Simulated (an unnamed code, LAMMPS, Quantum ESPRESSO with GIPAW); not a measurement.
# What 1H, 27Al and 17O NMR sees in a model hydrous aluminosilicate glass

The model is a hydrous aluminosilicate glass of 33 atoms, Si4Al6H4O19, relaxed by DFT.

| atom | surroundings | further | mean bond (Å) | bridge angle (°) |
| --- | --- | --- | --- | --- |
| Al5 | Al[5] | next 3 Al, 2 Si (an anion bridges three) (a shared edge) | 1.873 | 115 |
| Al6 | Al[6] | next 5 Al, 4 Si (an anion bridges three) (a shared edge) | 1.952 | 125 |
| Al7 | Al[4] | next 2 Al, 3 Si (an anion bridges three) | 1.768 | 133 |
| Al8 | Al[4] | next 3 Al, 2 Si (an anion bridges three) (a shared edge) | 1.775 | 155 |
| Al9 | Al[4] | next 2 Al, 3 Si (an anion bridges three) | 1.763 | 124 |
| Al10 | Al[4] | next 3 Al, 2 Si (an anion bridges three) (a shared edge) | 1.780 | 132 |
| H11 | H on an Al-O-Si bridge | next anion at 2.35 Å | 0.983 | - |
| H12 | H on an Al-O-Al bridge | next anion at 1.91 Å | 0.979 | - |
| H13 | H on an Al-O-Si bridge | next anion at 1.59 Å | 1.009 | - |
| H14 | H of Si-OH | next anion at 2.76 Å | 0.974 | - |
| O15 | Si-OH | - | 1.662 | - |
| O16 | O on 3 (AlAlAl) | - | 1.846 | - |
| O17 | bridging Al-O-Si | - | 1.677 | 131 |
| O18 | bridging Al-O-Si | - | 1.637 | 161 |
| O19 | bridging Al-O-Si | - | 1.687 | 117 |
| O20 | O on 3 (AlAlAl) | - | 1.846 | - |
| O21 | bridging Al-O-Si | - | 1.680 | 146 |
| O22 | bridging Al-O-Si | - | 1.663 | 147 |
| O23 | bridging Al-O-Si | - | 1.675 | 163 |
| O24 | bridging Al-O-Si | - | 1.678 | 114 |
| O25 | O on 3 (AlAlSi) | - | 1.844 | - |
| O26 | bridging Al-O-Si | - | 1.672 | 111 |
| O27 | O on 3 (AlSiSi) | - | 1.828 | - |
| O28 | bridging Al-OH-Al | - | 1.830 | 99 |
| O29 | bridging Al-O-Si | - | 1.663 | 165 |
| O30 | bridging Al-OH-Si | - | 1.783 | 123 |
| O31 | O on 3 (AlAlSi) | - | 1.804 | - |
| O32 | bridging Al-OH-Si | - | 1.814 | 125 |
| O33 | O on 3 (AlAlAl) | - | 1.856 | - |

Q: Estimate the NMR parameters of these atoms (PBE; GIPAW shieldings, PAW field gradients).

To turn shieldings into shifts, lines fitted to measured solids are used. 27Al: δ = (560.1 − σ) / 0.902, zero at aqueous Al3+, fitted to 7 measured sites in Al2O3, Al2PO4(OH)3, Al2SiO5, AlOOH, AlPO4 and Na2Al2B2O7, with a scatter of 4.0 ppm (standard error over the points kept); 17O: δ = (263.5 − σ) / 1.182, zero at liquid water, fitted to 7 measured sites in Al2O3, Li2SO4·H2O, MgO, Na2Si2O5 and SiO2, with a scatter of 5.0 ppm (standard error over the points kept). Those crystals were relaxed in atoms and cell by the unnamed code on the PAW set used for this model (soft_1). The σ that goes into the lines is σ_iso plus the shape term of a spherical sample, 7.7 ppm here. No line is used for 1H: its fit to 5 measured sites scatters by 1.0 ppm, over our bar. Of the shifts, some of 27Al (fitted from 12.6 to 70.3 ppm) lie beyond the fitted range, where the error can exceed the scatter.

σ_iso holds no macroscopic shape term. C_Q is for 2H, 27Al and 17O.

| atom | σ_iso (ppm) | span (ppm) | δ_iso (ppm) | C_Q (MHz) | η_Q |
| --- | --- | --- | --- | --- | --- |
| Al5 | 512.7 | 101.3 | 44.0 | -4.41 | 0.58 |
| Al6 | 547.2 | 41.5 | 5.7 | -8.42 | 0.44 |
| Al7 | 489.9 | 63.3 | 69.2 | 15.23 | 0.43 |
| Al8 | 502.4 | 38.6 | 55.4 | 8.78 | 0.81 |
| Al9 | 485.0 | 65.0 | 74.7 | 10.58 | 0.37 |
| Al10 | 498.7 | 70.3 | 59.4 | -10.50 | 0.58 |
| H11 | 16.79 | 20.2 | - | 0.252 | 0.10 |
| H12 | 16.67 | 24.3 | - | 0.261 | 0.03 |
| H13 | 11.55 | 34.1 | - | 0.179 | 0.11 |
| H14 | 18.41 | 17.8 | - | 0.283 | 0.07 |
| O15 | 227.3 | 52.9 | 24.1 | -7.94 | 0.86 |
| O16 | 183.3 | 65.9 | 61.3 | 3.61 | 0.47 |
| O17 | 218.5 | 67.6 | 31.5 | -4.13 | 0.61 |
| O18 | 193.0 | 66.9 | 53.1 | -4.87 | 0.06 |
| O19 | 193.5 | 32.3 | 52.7 | -3.82 | 1.00 |
| O20 | 191.4 | 28.2 | 54.5 | 3.46 | 0.47 |
| O21 | 200.3 | 68.5 | 46.9 | -4.48 | 0.39 |
| O22 | 195.7 | 74.8 | 50.8 | -4.67 | 0.27 |
| O23 | 216.2 | 75.9 | 33.5 | -5.25 | 0.22 |
| O24 | 204.5 | 54.0 | 43.4 | -3.25 | 0.72 |
| O25 | 191.6 | 52.1 | 54.3 | 4.20 | 0.28 |
| O26 | 201.2 | 59.4 | 46.2 | 3.13 | 1.00 |
| O27 | 168.9 | 49.1 | 73.5 | 5.72 | 0.34 |
| O28 | 238.1 | 65.6 | 14.9 | -6.97 | 0.65 |
| O29 | 220.4 | 81.8 | 29.9 | -5.22 | 0.25 |
| O30 | 225.3 | 68.4 | 25.8 | 7.66 | 0.98 |
| O31 | 183.1 | 60.2 | 61.5 | 4.37 | 0.78 |
| O32 | 191.8 | 65.6 | 54.2 | 6.63 | 0.76 |
| O33 | 206.5 | 49.2 | 41.7 | 3.03 | 0.83 |

The shorter a proton's hydrogen bond, the less it is shielded (correlation +0.87 over 4 atoms). Higher coordination shields Al: the mean shift drops by 21 to 38 ppm for each further neighbour, judged on single atoms in some classes. The shares of structural units belong to this one small cell, cooled at 20 K/ps, and are not those of a real glass; strain and the lack of motion tend to raise C_Q of tetrahedral and modifier sites. The protons were placed by hand on the quenched network, so some sit on bridging oxygens, where a real glass might have hydrolysed the bridge. In tests on four oxide crystals this set-up gave field gradients 4 to 9 % above those of a second PAW code at oxygen, and 6 % below at Al in corundum. Shieldings of H without the shape term lie 7.7 ppm below those of a spherical sample. Hydrogen's values are less sure: it is a fixed classical nucleus here, and the bulk susceptibility matters on its narrow scale. The k mesh (2×2×2, shifted) is coarse and was not converged for this cell.

Measured cost of this study's runs, whether or not they are used above (PBE, Al6Si4H4O19, 33 atoms, k-mesh 2×2×2), on shared hosts:

| program | run | cutoff | hardware | wall time |
| --- | --- | --- | --- | --- |
| unnamed code | SCF and fields at the nuclei | 420 eV | 4 threads of Arm Neoverse V1 | 11 s |

Each time is that of one step. Some steps read the files of earlier runs, which need not all be listed here.

[Hosts, paths, dates, database ids (printed as entryN), source tags and the programs' standing remarks are cut or masked in the printed files.]

[Where a shifted k mesh is named, it is that of the shielding runs; field gradients and relaxations by the unnamed code can have run on the unshifted mesh.]

[This study's Quantum ESPRESSO runs used a patched development version (8.0dev).]
